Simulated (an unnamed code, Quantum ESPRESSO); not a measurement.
# RhAl(110), 4 layers against a metal electrode: the electrode's level over the Fermi level at a withheld member of a series

**Set-up.** Quantum ESPRESSO 7.5, PBE, GBRV ultrasoft. The slab is relaxed neutral, then held. ESM with bc3: vacuum below and a metal electrode about 6 Å above the top atoms. Cold smearing of 0.02 Ry. Charges are set per cell from the starting area. The slabs take the lattice constants of the bulk relaxed by the same program. The series steps the charge of the slab (positive: electrons removed).

```
charge of the slab  electrode's level over the Fermi level (eV)
     1 ×10¹³ e/cm²                                        5.580
     2 ×10¹³ e/cm²                                        6.358
     3 ×10¹³ e/cm²                                        7.141
   4.5 ×10¹³ e/cm²                                        8.327
     6 ×10¹³ e/cm²                                        9.524
     7 ×10¹³ e/cm²                                       10.327
```

To predict: What is the electrode's level over the Fermi level at 8 ×10¹³ e/cm²?

**Worked estimate.** The rows at 6 ×10¹³ e/cm² and 7 ×10¹³ e/cm² give a slope of (10.327 − (9.524))/(7 − (6)) = 0.803, so a straight line gives 11.130 eV. A parabola through these and the row at 4.5 ×10¹³ e/cm² gives 11.134 eV.

**The withheld run.** 11.135 eV. The line misses by −0.005 and the parabola by −0.001 eV. Both misses are under 5 % of the step from the nearer row.

Caveats: Vacuum fills the gap; ions don't answer the charge; added electrons can spill towards the electrode at the most negative charges. Members without a usable value, or on the other side of zero field or charge, are not listed.

Measured cost of this study's runs, whether or not they are used above (Quantum ESPRESSO's pw.x, SCF, PBE, AlRh, 8 atoms, k-mesh 10×8×1, cutoff 40 Ry): 10 runs, 2.4 to 5.1 min each, on 4 MPI ranks of Intel Xeon Platinum 8375C at 2.90GHz (Ice Lake), shared host.

[Logs are printed without paths, hosts, clocks, repeated set-up lines and the standing remarks that a program may print on its own settings, such as how far it seeks lower states.]
